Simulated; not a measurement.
The system is CdH2Se2 (built on the sites of a database entry of CdH2O2), space group P-3m1.

It takes space group P-3m1 (No. 164, trigonal). The conventional cell has a = 4.323 Å, b = 4.323 Å, c = 5.900 Å, α = 90.00°, β = 90.00°, γ = 120.00°. Cd has 6 Se at 2.81 Å nearest. H has 1 Se at 1.49 Å nearest. Se has 1 H at 1.49 Å and 3 Cd at 2.81 Å nearest. Farther neighbours and most contacts between anions are not listed.

```cif
data_structure
_symmetry_space_group_name_H-M 'P 1'
_symmetry_Int_Tables_number 1
_cell_length_a 4.3232
_cell_length_b 4.3232
_cell_length_c 5.9000
_cell_angle_alpha 90.000
_cell_angle_beta 90.000
_cell_angle_gamma 120.000
_cell_volume 95.50
loop_
_atom_site_label
_atom_site_type_symbol
_atom_site_fract_x
_atom_site_fract_y
_atom_site_fract_z
_atom_site_occupancy
Cd1 Cd 0.00000 0.00000 0.00000 1
H2 H 0.66667 0.33333 0.53007 1
H3 H 0.33333 0.66667 0.46993 1
Se4 Se 0.66667 0.33333 0.78231 1
Se5 Se 0.33333 0.66667 0.21769 1
```

Level of theory: DFT PBEsol, scalar-relativistic, plane waves, PAW. Run with cutoff 420 eV, 6×6×4 k-mesh, fixed occupations. With the field response the log warns that the k mesh is coarse for the force constants too, so the frequencies may not be converged. The starting cell was built on a prototype and not taken from a measurement, so the phase need not exist.

**Question.** What does the calculation give for the static dielectric tensor (ions relaxed, fixed cell)?

With one main axis (trigonal system), two principal values must be equal and the third, along that axis, is free. Polar modes add to the electronic screening, so the static value lies above ε∞ (6.26 on average), here by 22.58. The principal values of the static dielectric tensor (ions relaxed, fixed cell) are 6.98, 39.77 and 39.77.

Static dielectric tensor (ions relaxed, fixed cell):

```
39.77  0.00  0.00
 0.00 39.77  0.00
 0.00  0.00  6.98
```

Run time: 2.1 min on 8 threads of AMD EPYC 9R45 (Zen 5), shared host (DFPT phonons and Raman tensors, PBEsol, CdH2Se2, 5 atoms, k-mesh 6×6×4, cutoff 420 eV).

[Logs are printed without paths, hosts, clocks, repeated set-up lines and the standing remarks that a program may print on its own settings, such as how far it seeks lower states.]

[Hosts, paths, dates, database ids (printed as entryN), source tags and the programs' standing remarks are cut or masked in the printed files.]
